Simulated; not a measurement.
# Calculated records

**Mo2NO2 monolayer: phonons and vibrational spectra**

The cell holds 5 atoms: 1 N, 2 Mo and 2 O. Cell: a = 3.128 Å, b = 3.128 Å, c = 32.600 Å, α = 90.0°, β = 90.0°, γ = 120.0°. Vacuum lies along c.

```
method                                                  : DFT PBEsol, scalar-relativistic, plane waves, PAW
program                                                 : unnamed code
settings of one run                                     : cutoff 420 eV, 20×20×1 k-mesh, 4×4×1 q-mesh, Methfessel-Paxton occupations, smearing width 0.15 eV
cost                                                    : 5 runs, 21 min in all on 8 threads of Arm Neoverse V2, shared host (the runs of this entry)
notes                                                   : This run has no spin polarisation, although Mo can carry a moment. Values taken over the cell’s volume include its vacuum. The program’s warnings: eigensolver not converged, symmetry narrowed by fft grid and vibrations at or below zero. With no gap, or one that is small against the smearing, the frequencies hang on the k mesh and the smearing, most of all near Kohn anomalies. The phonon runs are without spin polarisation, although the cell has an odd electron count. In a sheet or slab the interpolated bending branch near Γ is rough, since the rotational sum rule isn’t imposed. A phonon run warned that its eigensolver left some bands unconverged in a pass. [rest of the remark cut]
space group after relaxation (within 0.01 Å)            : P-3m1
area per atom                                           : 1.69 Å²
electronic character                                    : no gap on this mesh
highest optical mode at the zone centre (no LO-TO term) : 685 cm⁻¹
lowest optical zone-centre mode                         : 148 cm⁻¹
lowest mode on the q mesh (acoustic modes at Γ apart)   : -166 cm⁻¹
highest frequency on the path or at a solved wavevector : 720 cm⁻¹
imaginary modes on the 4×4×1 q mesh                     : yes
```

Modes are clearly imaginary (beyond 10i cm⁻¹) at 3 of the 4 irreducible wavevectors, most at q = (0, 0.25, 0) (165.7i cm⁻¹), so this structure is not a minimum of the energy. The optical modes at Γ span 148 to 685 cm⁻¹.

[Logs are printed without paths, hosts, clocks, repeated set-up lines and the standing remarks that a program may print on its own settings, such as how far it seeks lower states.]

[Hosts, paths, dates, database ids (printed as entryN), source tags and the programs' standing remarks are cut or masked in the printed files.]
